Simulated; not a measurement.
# Simulated STM of Fe monolayer on Ta(100), started antiferromagnetic, part 2 of 2

Aim: Tersoff-Hamann images and vacuum spectra of Fe monolayer on Ta(100), started antiferromagnetic.

Plane-wave DFT, PBE, built-in PAW (the session's first sound run).

So far. Step 2 (Relaxing the slab): The work function of the upper face is 4.12 eV.

In doubt: warnings of the run leave room for a lower electronic state (step 3), so energies may not be the lowest and differences between runs may mislead.

## 3. Band densities for the images (continued)

Band density in the ca plane at fractional y = 0.000, with atoms of Ta and Fe within 0.2 Å of it.

Values in Å⁻³, 7 rows by 16 columns, each cell a mean:
```
0.0 0.0 0.1 0.1 0.1 0.1 0.1 0.0 1.0 0.3 0.0 0.0 0.0 0.0 0.0 0.0
0.0 0.1 0.1 0.1 0.1 0.1 0.1 0.1 0.1 0.0 0.0 0.0 0.0 0.0 0.0 0.0
0.1 0.1 0.1 0.1 0.2 0.1 0.1 0.1 0.1 0.0 0.0 0.0 0.0 0.0 0.0 0.0
0.1 0.1 0.1 0.1 0.1 0.0 0.0 0.1 0.1 0.0 0.0 0.0 0.0 0.0 0.0 0.0
0.1 0.1 0.1 0.1 0.1 0.1 0.1 0.1 0.1 0.0 0.0 0.0 0.0 0.0 0.0 0.0
0.0 0.1 0.1 0.1 0.1 0.1 0.1 0.0 0.2 0.1 0.0 0.0 0.0 0.0 0.0 0.0
0.0 0.0 0.1 0.1 0.0 0.1 0.1 0.1 1.6 0.4 0.0 0.0 0.0 0.0 0.0 0.0
```
Columns run along c (16.0 Å, from fractional 0.31 to 0.95 of the cell), rows up along a (4.7 Å). Atoms in or near the plane, at fractional coordinates: Ta at (0.34, 0.50), Ta at (0.41, 0.00), Ta at (0.47, 0.50), Ta at (0.54, 0.00), Ta at (0.61, 0.50), Fe at (0.65, 0.00).

By hand: a state at energy E under a flat barrier decays with κ = 0.512 √(barrier in eV) Å⁻¹. For the window at +0.3 V the mean barrier is 4.09 − (+0.15) = 3.94 eV, so κ = 1.02 Å⁻¹ for states at the zone centre; the fit gives 1.08 Å⁻¹. It is larger, as for states with momentum along the surface, which decay faster.

Over the biases and setpoints the corrugation runs from 0.0022 to 0.27 Å.

## 4. The same run with other settings

A run with a changed input: it repeats the earlier run that gave the images with kpoints.mp_grid.grid from [14, 14, 1] to [3, 3, 1]; its output block differs too.

Contents of input.yaml:

```yaml
crystal:
  lattice:
    - [4.6810468915, 0.0, 0.0]
    - [0.0, 4.6810468915, 0.0]
    - [0.0, 0.0, 25.0530352941]
  atoms:
    - { symbol: Ta, position: [0.0, 0.5, 0.3392802469] }
    - { symbol: Ta, position: [0.5, 0.0, 0.3392802469] }
    - { symbol: Ta, position: [0.0, 0.0, 0.4053401067] }
    - { symbol: Ta, position: [0.5, 0.5, 0.4053401067] }
    - { symbol: Ta, position: [0.0, 0.5, 0.4704993869] }
    - { symbol: Ta, position: [0.5, 0.0, 0.4704993869] }
    - { symbol: Ta, position: [0.0, 0.0, 0.537312762] }
    - { symbol: Ta, position: [0.5, 0.5, 0.5373127582] }
    - { symbol: Ta, position: [0.0, 0.5, 0.6052987863] }
    - { symbol: Ta, position: [0.5, 0.0, 0.6052987863] }
    - { symbol: Fe, position: [0.0, 0.0, 0.6498617394], spin: 3.0 }
    - { symbol: Fe, position: [0.5, 0.5, 0.6498617113], spin: -3.0 }
magnetization:
  spin_polarized: true
kpoints:
  mp_grid: { grid: [3, 3, 1] }
hamiltonian:
  xc: pbe
scf:
  occupations: { method: fermi_dirac, width: 0.05 }
  convergence: { dr2_threshold: 1.0e-09 }
  n_extra_bands: 25
efield:
  axis: 3
  dipole_correction: true
  ramp_position: 0.97
  ramp_width: 0.06
output:
  band_densities: [{ e_range: [-1.0, 0] }, { e_range: [0, 1.0] }]
  write_potential: true
  write_density: true
  volumetric_format: npy
```

Run with:

```sh
dft run input.yaml --threads 4 --pin off --max-ram 6144MiB --backend cpu --events-out ev --progress --plain --runs-dir out
```

Wall time 7.5 s (4 threads of AMD EPYC 9R45, shared host); peak memory 1.6 GiB.

```tsv
quantity	this run	earlier run	difference
work function, upper face (eV)	4.180	4.094	0.086
work function, lower face (eV)	3.957	4.008	-0.051
dipole along the normal (e·Å)	-0.02703	-0.01037	-0.017
decay constant at -1 V (Å⁻¹)	1.208	1.152	0.056
corrugation at -1 V, setpoint from 3 Å (Å)	0.05480	0.05471	8.3e-5
corrugation at -1 V, setpoint from 3 Å, polarised tip (Å)	0.1828	0.1503	0.032
decay constant at +1 V (Å⁻¹)	1.011	1.007	0.0043
corrugation at +1 V, setpoint from 3 Å (Å)	0.1804	0.1727	0.0077
```

What moves beyond 0.01 in its unit (for the dipole 0.5 % and 5e-5 e·Å, for corrugations under 0.1 Å a tenth of their size): dipole along the normal (-0.0167 e·Å), work function, upper face (+0.0861 eV), decay constant at -1 V (+0.056 Å⁻¹), work function, lower face (-0.0514 eV) and corrugation at -1 V, setpoint from 3 Å, polarised tip (+0.0325 Å).

The change shows in the results, which are not taken further.

## 5. A changed input

An input spoilt on purpose, to show how the run answers: it repeats the earlier run that gave the images with efield.ramp_position from 0.97 to 0.479, and scf.max_iter set to 60; its output block differs too.

Edit input.yaml of step 4 so:

```diff
@@ -21,3 +21,3 @@
 kpoints:
-  mp_grid: { grid: [3, 3, 1] }
+  mp_grid: { grid: [14, 14, 1] }
 hamiltonian:
@@ -28,2 +28,3 @@
   n_extra_bands: 25
+  max_iter: 60
 efield:
@@ -31,3 +32,3 @@
   dipole_correction: true
-  ramp_position: 0.97
+  ramp_position: 0.479
   ramp_width: 0.06
```

Elapsed: 0.26 s, on 4 threads; peak memory 1.7 GiB.

The input was rejected at the start.

The program's message: “Error: efield: ion 4 (Ta) at fractional coordinate 0.4705 along the field axis lies inside the sawtooth ramp with 2 of the planes that the density is read on at each end, [0.4679, 0.5501] — the ramp m …”

The fault put into the input: the ramp among the atoms.

## 6. Outcome

```json
{
  "work function": "4.09 eV",
  "filled states, sample bias -0.3 V, setpoint the mean density at 3 Å": "corrugation 0.13 Å, highest over Fe",
  "filled states, sample bias -0.3 V, setpoint the mean density at 4.5 Å": "corrugation 0.022 Å, highest over Fe",
  "filled states, sample bias -1 V, setpoint the mean density at 3 Å": "corrugation 0.055 Å, highest over Fe",
  "filled states, sample bias -1 V, setpoint the mean density at 4.5 Å": "corrugation 0.0031 Å, too flat to name a site",
  "filled states, sample bias -2 V, setpoint the mean density at 3 Å": "corrugation 0.070 Å, highest over Fe",
  "filled states, sample bias -2 V, setpoint the mean density at 4.5 Å": "corrugation 0.0022 Å, too flat to name a site",
  "empty states, sample bias +0.3 V, setpoint the mean density at 3 Å": "corrugation 0.18 Å, highest over Fe",
  "empty states, sample bias +0.3 V, setpoint the mean density at 4.5 Å": "corrugation 0.051 Å, highest over Fe",
  "empty states, sample bias +1 V, setpoint the mean density at 3 Å": "corrugation 0.17 Å, highest over Fe",
  "empty states, sample bias +1 V, setpoint the mean density at 4.5 Å": "corrugation 0.042 Å, highest over Fe",
  "empty states, sample bias +2 V, setpoint the mean density at 3 Å": "corrugation 0.27 Å, highest over Fe",
  "empty states, sample bias +2 V, setpoint the mean density at 4.5 Å": "corrugation 0.092 Å, highest over Fe"
}
```

What this shows: The bright spots lie over Fe in the filled states and over Fe in the empty states, with corrugations from 0.0022 to 0.27 Å. Between 3 and 5 Å the density falls as exp(−2κz) with κ from 1.01 to 1.17 Å⁻¹, so the current drops by a factor of 7.5 to 10 per ångström. A spin-polarised tip changes the corrugation; over all biases run the largest change is from 0.051 to 0.21 Å. Atoms of opposite moment, alike to a plain tip, then look different. The Tersoff-Hamann model takes an s-wave tip and leaves out forces between tip and sample. The in-plane cell was held at the value typed in, not relaxed. The program found another magnetic order that lies lower in at least one run, so the order shown is not the ground state. Spin-orbit coupling is left out, which matters for the bands of elements this heavy. The program flags that a lower electronic or magnetic state may exist in some of these runs, so differences between them are in doubt.

[Logs are printed without paths, hosts, clocks, repeated set-up lines and the standing remarks that a program may print on its own settings, such as how far it seeks lower states.]

[Hosts, paths, dates, database ids (printed as entryN), source tags and the programs' standing remarks are cut or masked in the printed files.]
